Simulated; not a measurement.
# H2O on Al(100), hollow start, 2x2 cell: work function, bands and core levels

What would XPS and UPS show for H2O on Al(100), hollow start, 2x2 cell?

Method: DFT, PBE, plane-wave PAW, default files, scalar-relativistic.

## Step 1: The structure

The cell holds 5 atoms: 5 Al. Its edges and angles: a = 2.857 Å, b = 2.857 Å, c = 23.080 Å, α = 90.0°, β = 90.0°, γ = 90.0°. It derives from Al. Vacuum lies along c.

## Step 2: The clean face

The clean face is the reference for what the added atoms change.

input.yaml reads:

```yaml
crystal:
  lattice:
    - [2.856711396, 0.0, 0.0]
    - [0.0, 2.856711396, 0.0]
    - [0.0, 0.0, 23.08]
  atoms:
    - { symbol: Al, position: [0.0, 0.0, 0.675043328] }
    - { symbol: Al, position: [0.5, 0.5, 0.587521664] }
    - { symbol: Al, position: [0.0, 0.0, 0.5] }
    - { symbol: Al, position: [0.5, 0.5, 0.412478336] }
    - { symbol: Al, position: [0.0, 0.0, 0.324956672] }
kpoints:
  mp_grid: { grid: [14, 14, 1] }
scf:
  occupations: { method: fermi_dirac, width: 0.05 }
  n_extra_bands: 12
hamiltonian:
  xc: pbe
  pseudopotentials: { kind: paw }
output:
  forces: true
  write_potential: true
  volumetric_format: []
  dos:
    projected: true
    de: 0.05
    e_range: [-30, 12]
    method: { smearing: { sigma: 0.1, scheme: gaussian } }
efield:
  axis: 3
  dipole_correction: true
relax:
  f_tol: 0.03
  max_steps: 50
  constraints: [{ sites: [2, 3, 4] }]
```

On the command line:

```console
$ dft run input.yaml --threads 4 --pin off --max-ram 12288MiB --backend cpu --events-out ev --progress --plain --runs-dir out
```

Numbers of over 12 decimals in the logs are rounded to 6 here.

What it wrote:

```text
scf.n_extra_bands = 12 over 8 filled bands (N_el = 15.0): the run solves 20 bands
Engine: dft, x86_64-unknown-linux-gnu
Pseudopotentials: kind: paw
Pseudopotential: Al, paw, valence charge 3, recommended cutoff 420 eV (normal), Al.paw
Functional definition: PBE
  parameter kappa = 0.804
  parameter beta = 0.066725
  exchange = pbe_x(kappa = kappa, mu = beta*pi^2/3)
  correlation = pbe_c(beta = beta)
Crystal: 5 atoms, lattice volume = 188.351 Å³
Basis set: ecut = 420 eV, 3697 PW (Γ), exchange–correlation on 40×40×320 points (8 copies of the dense FFT grid, shifted against one another)
Bands: 20, of which v1, the nominal top of the filled ones, is band 8 counted from 1 (7 counted from 0)
Symmetry: 8 space group operations
k-points: 36 of 196
Non-local potential: Al, projectors of the file, l = 0: 2, l = 1: 2, l = 2: 1
PAW form: soft (Blöchl's): semilocal exchange-correlation on the pseudo side does not see the compensation charge
PAW one-centre angular grid: Al, 110 points (default); XC on 64 Gauss nodes
Initial density: superposition of atomic densities (neutral atoms: chi_scale 0, normalization atom), corrected by the library's trained network
Initial wavefunctions: pseudopotential atomic-orbital guess
Functional: x = pbe(κ = 0.804, μ = 0.219515), c = pbe(β = 0.066725)
SCF iter   1: F=—  HF=-2686.563468 eV  |F-HF|=—  |Δ(HF+E_count)|=         —  Δρ=1.00e-3  dr2=5.78e-3  ethr=1.77e-3  p=0.000 e·Å  D=2.07e-14 V/Å  ΔV_dip=-0.00 eV  dr2_dipole=6.12e-7  V_vac-E_F(+/−)=4.17/4.17 eV  ⟨swp⟩=9.0  Hψ=5499  notcnv=0  defer=48
efield: sawtooth ramp at fractional position 0.9500 (placed from the atoms, in the widest stretch of the axis that holds none; the zero of the levels goes with the place), width 0.1000; the density the first Hamiltonian is built on has a dipole p = 0.000 e·Å; the dipole correction subtracts the counter field D = 2.07e-14 V/Å, which shifts the + side's vacuum level by -0.00 eV against the − side's; the planar-averaged density in the ramp window peaks in size at 1.2e-4 e/Å³
preconditioner: auto → LDOS  [metal: Δε(μ)=0.010 eV  Ē_g=8.641 eV  σ=0.050 eV  W_gap=0.05  n_scr=12 (ndim 8)  ℏωp=10.5 eV  f_vac=0.443  D(μ)=3.04/eV (n_scr^D=12)  β→1.0]
SCF iter   2: F=—  HF=-2686.563273 eV  |F-HF|=—  |Δ(HF+E_count)|=   1.95e-4  Δρ=3.86e-4  dr2=6.46e-4  ethr=3.85e-5  p=-0.000 e·Å  D=-7.05e-7 V/Å  ΔV_dip=0.00 eV  dr2_dipole=4.81e-7  V_vac-E_F(+/−)=4.29/4.29 eV  ⟨swp⟩=2.9  Hψ=1506  notcnv=0  defer=140
SCF iter   3: F=—  HF=-2686.563384 eV  |F-HF|=—  |Δ(HF+E_count)|=   1.11e-4  Δρ=1.05e-4  dr2=1.30e-4  ethr=4.31e-6  p=-0.000 e·Å  D=-2.58e-6 V/Å  ΔV_dip=0.00 eV  dr2_dipole=2.83e-8  V_vac-E_F(+/−)=4.29/4.29 eV  ⟨swp⟩=2.5  Hψ=892  notcnv=0  defer=140
iter 4 did not close the SCF: its close was put off for the readings that it lacked (scf_convergence_deferred on its scf_iter line)
SCF iter   4: F=-2686.563384 eV  HF=-2686.563380 eV  |F-HF|=4.02e-6  |Δ(HF+E_count)|=   3.75e-6  Δρ=3.29e-5  dr2=3.48e-6  ethr=8.69e-7  p=0.000 e·Å  D=7.74e-7 V/Å  ΔV_dip=-0.00 eV  dr2_dipole=1.31e-9  V_vac-E_F(+/−)=4.28/4.28 eV  ⟨swp⟩=2.3  Hψ=771  notcnv=0  defer=139
iter 5 did not close the SCF: its close was put off for the readings that it lacked (scf_convergence_deferred on its scf_iter line)
SCF iter   5: F=-2686.563385 eV  HF=-2686.563385 eV  |F-HF|=2.34e-7  |Δ(HF+E_count)|=   4.92e-6  Δρ=6.50e-6  dr2=1.37e-7  ethr=2.32e-8  p=0.000 e·Å  D=6.72e-8 V/Å  ΔV_dip=-0.00 eV  dr2_dipole=1.17e-10  V_vac-E_F(+/−)=4.28/4.28 eV  ⟨swp⟩=2.5  Hψ=994  notcnv=0  defer=139
SCF iter   6: F=-2686.563385 eV  HF=-2686.563385 eV  |F-HF|=5.95e-9  |Δ(HF+E_count)|=   2.63e-7  Δρ=1.50e-6  dr2=1.34e-8  ethr=9.15e-10  p=0.000 e·Å  D=3.15e-7 V/Å  ΔV_dip=-0.00 eV  dr2_dipole=5.81e-11  V_vac-E_F(+/−)=4.28/4.28 eV  ⟨swp⟩=13.4  Hψ=5196  notcnv=0
SCF 1 converged in 6 iterations: F = -2686.563385 eV  dr2 = 1.34e-8
  greatest PAW one-centre occupation: 0.476 electrons in one spin orbital (limit 2), on the Al atom at site 4 (counted from 0), in its partial waves of l = 0
relax step   1: F+E_penalty+E_count = -2686.56338523 eV  Δ(F+E_penalty+E_count) = +0.000e0 eV  max|allowed force component| = 7.741e-2 eV/Å  Δτ_max = 0.0000 Å  (6 SCF iters, dr2 threshold 2.25e-5 eV, accepted)
Initial density: handed on by an earlier stage of this run
Initial wavefunctions: those handed on with the density
iter 1 solved again at ethr=1.84e-4 eV; its pass at ethr=3.10e-3 eV (dr2=2.76e-2 eV) is discarded
SCF iter   1: F=—  HF=-2686.567428 eV  |F-HF|=—  |Δ(HF+E_count)|=         —  Δρ=9.74e-4  dr2=2.57e-2  ethr=1.84e-4  p=0.000 e·Å  D=3.11e-7 V/Å  ΔV_dip=-0.00 eV  dr2_dipole=6.61e-5  V_vac-E_F(+/−)=4.27/4.27 eV  ⟨swp⟩=2.0  Hψ=3077  notcnv=0  defer=165
efield: sawtooth ramp at fractional position 0.9500 (handed on by an earlier solve), width 0.1000; the density the first Hamiltonian is built on has a dipole p = 0.000 e·Å; the dipole correction subtracts the counter field D = 3.11e-7 V/Å, which shifts the + side's vacuum level by -0.00 eV against the − side's; the planar-averaged density in the ramp window peaks in size at 1.2e-6 e/Å³
preconditioner: auto → LDOS  [metal: Δε(μ)=0.017 eV  Ē_g=8.573 eV  σ=0.050 eV  W_gap=0.08  n_scr=12 (ndim 8)  ℏωp=10.5 eV  f_vac=0.437  D(μ)=3.34/eV (n_scr^D=12)  β→1.0]
SCF iter   2: F=—  HF=-2686.565453 eV  |F-HF|=—  |Δ(HF+E_count)|=   1.97e-3  Δρ=3.57e-4  dr2=1.93e-3  ethr=1.71e-4  p=0.000 e·Å  D=4.79e-4 V/Å  ΔV_dip=-0.01 eV  dr2_dipole=1.66e-4  V_vac-E_F(+/−)=4.28/4.29 eV  ⟨swp⟩=1.7  Hψ=616  notcnv=0  defer=165
SCF iter   3: F=—  HF=-2686.565228 eV  |F-HF|=—  |Δ(HF+E_count)|=   2.25e-4  Δρ=1.48e-4  dr2=2.77e-4  ethr=1.29e-5  p=0.001 e·Å  D=7.01e-4 V/Å  ΔV_dip=-0.02 eV  dr2_dipole=1.55e-5  V_vac-E_F(+/−)=4.27/4.29 eV  ⟨swp⟩=2.0  Hψ=888  notcnv=0  defer=165
SCF iter   4: F=—  HF=-2686.565211 eV  |F-HF|=—  |Δ(HF+E_count)|=   1.72e-5  Δρ=2.12e-5  dr2=3.01e-6  ethr=1.85e-6  p=0.001 e·Å  D=6.05e-4 V/Å  ΔV_dip=-0.01 eV  dr2_dipole=4.39e-8  V_vac-E_F(+/−)=4.27/4.29 eV  ⟨swp⟩=1.6  Hψ=613  notcnv=0  defer=165
SCF iter   5: F=—  HF=-2686.565542 eV  |F-HF|=—  |Δ(HF+E_count)|=   3.31e-4  Δρ=7.79e-6  dr2=4.05e-7  ethr=2.01e-8  p=0.001 e·Å  D=6.04e-4 V/Å  ΔV_dip=-0.01 eV  dr2_dipole=4.13e-8  V_vac-E_F(+/−)=4.27/4.29 eV  ⟨swp⟩=2.1  Hψ=932  notcnv=0  defer=165
SCF iter   6: F=-2686.565542 eV  HF=-2686.565542 eV  |F-HF|=7.14e-9  |Δ(HF+E_count)|=   1.48e-8  Δρ=1.95e-6  dr2=2.69e-8  ethr=6.67e-10  p=0.001 e·Å  D=6.12e-4 V/Å  ΔV_dip=-0.01 eV  dr2_dipole=1.06e-8  V_vac-E_F(+/−)=4.27/4.29 eV  ⟨swp⟩=15.1  Hψ=4861  notcnv=0
SCF 2 converged in 6 iterations: F = -2686.565542 eV  dr2 = 2.69e-8
  greatest PAW one-centre occupation: 0.477 electrons in one spin orbital (limit 2), on the Al atom at site 0 (counted from 0), in its partial waves of l = 0
relax step   2: F+E_penalty+E_count = -2686.56554158 eV  Δ(F+E_penalty+E_count) = -2.156e-3 eV  max|allowed force component| = 2.182e-2 eV/Å  Δτ_max = 0.0635 Å  (6 SCF iters, accepted)
NSCF: frozen V_eff on 36 k-points
the band table was solved once a step of the walk had ended and its energy, with any forces and stress, was formed, with the checks that follow a solve (6160 applications of the Hamiltonian). They found nothing against the state; the energy, forces and stress were not computed again (output.eigenvalues in the input reference)
WARN: The input density's exchange-correlation potential varies sharply where the density is thin. Do not read a vacuum level from v_tot or v_xc, or from such a field of the output density. On a cell that repeats whose density bears no net charge and no dipole along the vacuum's axis use v_es (v_loc + v_h of the components); under efield.dipole_correction with no amplitude use v_es + v_field, which holds any external [...]
SCF converged after 6 iterations
Free energy (F): -2686.565542 eV
Harris-Foulkes:  -2686.565542 eV  (|F-HF|=7.14e-9)
Internal energy: -2686.540505 eV  (E = F + TS)
E sigma→0 (E₀):  -2686.553023 eV
Entropy (-TS):   -0.025036 eV (-5.007 meV/atom)
Fermi energy:    1.121737 eV
Dipole field:    D = 0.000755 V/Å  (p = 0.000786 e·Å, saw-weighted, corrected)
Work function:   Φ+ = 4.2723 eV   Φ− = 4.2897 eV
Levels:          The Fermi level and band energies are counted from a zero that moves with the ramp; work functions are not
--- Per-component energies (eV) ---
  E_band       = -44.783108
  E_kinetic    = 108.490489
  E_local      = -2947.065167  (includes V_loc(G=0)·N_el)
  E_nonlocal   = 52.319272
  E_hartree    = 1450.174435
  E_xc         = -195.653782
  E_vxc        = -140.717444  (∫ρ·V_xc dr)
  E_paw        = -2336.479909  (= ΣΔE_a)
  E_vpaw       = -18.155421  (= ΣTr[D̂ρ^β])
  E_aug_tail   = -0.000011  (compensation charges beyond the density's cutoff)
  E_efield     = 0.000000  (sawtooth field / dipole correction)
  E_vefield    = -0.000208  (∫n·V_field dr)
  E_ewald      = 1181.674167
  E_smearing   = -0.025036  (= −TS)
  E_closure    = -0.000000  (closes the sum)
  Σ components = -2686.565542   (vs F -2686.565542, Δ=0.00e0)
--- Forces (eV/Å), atoms counted from 1 ---
  atom   1  Al    -0.00000000     0.00000000    -0.01418731
  atom   2  Al     0.00000000    -0.00000000     0.02182274
  atom   3  Al     0.00000000     0.00000000     0.08292744
  atom   4  Al    -0.00000000    -0.00000000    -0.00649624
  atom   5  Al    -0.00000000    -0.00000000    -0.08409905
  max |Σ_I F_I| component: 3.24e-5 eV/Å
--- Band table (eV; the first three rows and the last of 36) ---
  k-point 0: bands = [... 4 lower, -2.8504, -0.9852, 2.0760, 4.1664, 5.0401, 6.1710, 6.3111, 6.7111, ... 8 higher]
  k-point 1: bands = [... 4 lower, -2.7607, -0.8995, 2.1603, 4.2520, 5.0173, 5.1425, 5.8641, 6.2814, ... 8 higher]
  k-point 2: bands = [... 4 lower, -2.4922, -0.6429, 2.3760, 3.0957, 3.8695, 4.5609, 5.2711, 5.4119, ... 8 higher]
  k-point 35: bands = [... 4 lower, -0.1533, -0.0682, 0.6085, 0.7750, 0.7750, 1.0606, 2.1221, 2.4564, ... 8 higher]
--- Relaxed structure (2 steps of the walk, 2 accepted, 0 SCFs on fresh bases) ---
  F+E_penalty+E_count = -2686.56554158 eV   max|allowed force component| = 2.182e-2 eV/Å
  atoms:
    - { symbol: Al, position: [4.318043380633038e-18, 0.0, 0.677794] }
    - { symbol: Al, position: [0.5, 0.5, 0.588761] }
    - { symbol: Al, position: [0.0, 0.0, 0.500000] }
    - { symbol: Al, position: [0.5, 0.5, 0.412478] }
    - { symbol: Al, position: [0.0, 0.0, 0.324957] }
```

It took 5.5 s on 4 threads of AMD EPYC 7R32 (Zen 2), shared host; peak memory 0.54 GiB; 21 s of CPU time.

Relaxation path:

```csv
step,energy less that of the first step (eV),largest force component (eV/Å)
1,0.0000,0.0774
2,-0.0022,0.0218
```

Forces are held to the 8 operations that the run works with; a distortion that breaks them can't arise in this run.

The atoms that moved most (Å):

```csv
atom,dx,dy,dz,length
Al1,0.000,0.000,0.063,0.063
Al2,0.000,0.000,0.029,0.029
```

The relaxed structure:

```xyz
5
Lattice="2.8567 0.0000 0.0000 0.0000 2.8567 0.0000 0.0000 0.0000 23.0800" Properties=species:S:1:pos:R:3
Al    0.0000    0.0000   15.6435
Al    1.4284    1.4284   13.5886
Al    0.0000    0.0000   11.5400
Al    1.4284    1.4284    9.5200
Al    0.0000    0.0000    7.5000
```

This step gave:

- free energy: -2686.5655 eV
- energy at zero smearing: -2686.5530 eV
- smearing term TS: 0.02504 eV
- Fermi energy: 1.122 eV
- symmetry operations: 8
- zero of energy: Fermi level
- share of occupied states in no projected shell: 0.015 of the occupied states in the window
- DOS at the Fermi level: 3.269 states/eV/cell
- work function, upper face: 4.274 eV
- work function, lower face: 4.288 eV

This run's widths, added to any smearing of the DOS itself: Gaussian 0.3 eV, Lorentzian 0.05 eV plus 0.05 an eV of depth. Table of intensity by binding energy, zero at the Fermi level; values in % of the maximum within 13 eV:

| binding energy (eV) | 21.2 eV | 100 eV | 400 eV | 1486.7 eV | 5950 eV |
| --- | --- | --- | --- | --- | --- |
| -1.0 | 1.50 | 1.42 | 1.47 | 1.53 | 1.56 |
| -0.5 | 2.75 | 2.68 | 2.74 | 2.80 | 2.83 |
| 0.0 | 43.6 | 44.7 | 44.5 | 43.7 | 43.4 |
| 0.5 | 93.0 | 94.4 | 93.4 | 94.1 | 94.8 |
| 1.0 | 94.5 | 94.9 | 94.9 | 95.4 | 95.8 |
| 1.5 | 73.5 | 74.8 | 74.1 | 73.3 | 73.0 |
| 2.0 | 86.7 | 86.8 | 86.6 | 86.2 | 85.9 |
| 2.5 | 91.1 | 83.6 | 88.1 | 93.8 | 96.4 |
| 3.0 | 80.6 | 72.7 | 78.0 | 83.6 | 86.1 |
| 3.5 | 82.2 | 72.6 | 79.0 | 86.2 | 89.6 |
| 4.0 | 83.7 | 72.0 | 79.5 | 88.2 | 92.3 |
| 4.5 | 59.4 | 51.9 | 57.3 | 62.2 | 64.4 |
| 5.0 | 72.6 | 62.1 | 69.5 | 76.5 | 79.6 |
| 5.5 | 61.9 | 53.3 | 59.2 | 64.7 | 67.1 |
| 6.0 | 67.9 | 57.4 | 64.9 | 71.6 | 74.5 |
| 6.5 | 54.2 | 45.7 | 51.8 | 57.3 | 59.8 |
| 7.0 | 48.0 | 40.3 | 46.0 | 51.0 | 53.2 |
| 7.5 | 51.1 | 42.2 | 48.7 | 54.6 | 57.2 |
| 8.0 | 45.1 | 36.5 | 42.7 | 48.4 | 51.0 |
| 8.5 | 39.2 | 30.9 | 37.1 | 42.8 | 45.4 |
| 9.0 | 34.7 | 26.3 | 32.5 | 38.4 | 41.2 |
| 9.5 | 32.2 | 23.0 | 29.6 | 36.3 | 39.5 |
| 10.0 | 24.2 | 16.0 | 21.9 | 28.1 | 31.2 |
| 10.5 | 17.6 | 10.7 | 15.6 | 21.2 | 24.0 |
| 11.0 | 7.71 | 4.74 | 6.83 | 9.24 | 10.4 |
| 11.5 | - | 2.13 | 2.87 | 3.70 | 4.10 |
| 12.0 | - | 1.33 | 1.74 | 2.17 | 2.38 |

The planar mean, electrostatic potential oscillates, so the rows of the table below give means over windows of 2.02 Å about each position, cut where the curve ends. Its maxima inside the range that stand out by 2 % of the span (Å: eV): 8.5: -2.07, 10.5: -2.07, 12.5: -1.86, 14.6: -1.86. Its minima: 7.5: -5.87, 9.5: -6.07, 11.5: -6.08, 13.6: -6.05, 15.6: -5.87.

From the Fermi level. Table of planar mean, electrostatic potential by z; means over each step:

| z (Å) | planar mean, electrostatic potential (eV) |
| --- | --- |
| 1.01 | 4.29 |
| 3.03 | 4.29 |
| 5.05 | 4.03 |
| 7.07 | -3.08 |
| 9.09 | -4.63 |
| 11.11 | -4.64 |
| 13.13 | -4.53 |
| 15.15 | -4.38 |
| 17.17 | 2.00 |
| 19.19 | 4.26 |
| 21.21 | 4.27 |

Recipe: projected DOS times atomic cross section and asymmetry factor (linear light, 30° from the polarisation), occupied states only, Fermi edge at 77 K, a Lorentzian width of 0.05 eV growing by 0.05 eV per eV of binding energy, and a resolution of 0.3 eV. Each atom is damped by exp[−depth/(λ cos θ)], θ = 60° from the normal, λ from the universal curve. Curves are cut 10 eV under the photon energy, above any shell that the free atom's threshold puts out of reach, or at the lower edge of the window: 11.2 eV at 21.2 eV, 12.5 eV at 100 eV, 12.5 eV at 400 eV, 12.5 eV at 1486.7 eV and 12.5 eV at 5950 eV. Matrix elements of the solid and inelastic losses aren't modelled, nor non-dipole terms, which matter above 3 keV.

Share of each shell in the spectrum's area (%), by photon energy:

```
shell  21.2 eV  100 eV  400 eV  1486.7 eV  5950 eV
Al 3s     75.0    44.3    62.8       86.3     96.7
Al 3p     25.0    55.7    37.2       13.7      3.3
```

Cross sections used, in Mb an electron:

| shell | 21.2 eV | 100 eV | 400 eV | 1486.7 eV | 5950 eV |
| --- | --- | --- | --- | --- | --- |
| Al 3s | 0.15 | 0.053 | 0.0054 | 3.5e-4 | 1.0e-5 |
| Al 3p | 0.070 | 0.040 | 0.0019 | 4.0e-5 | 3.1e-7 |

At the Fermi level the DOS is 3.27 states/eV a cell, and on the broadened curves Al 3p holds 72 % of the total there.

(Continued in part 2 of 5.)

[Logs are printed without paths, hosts, clocks, repeated set-up lines and the standing remarks that a program may print on its own settings, such as how far it seeks lower states.]

[Hosts, paths, dates, database ids (printed as entryN), source tags and the programs' standing remarks are cut or masked in the printed files.]

[Maps of the electrostatic potential energy from the program leave out the sawtooth potential of an applied field or a dipole correction, so their vacuum need not be flat; work functions include it.]
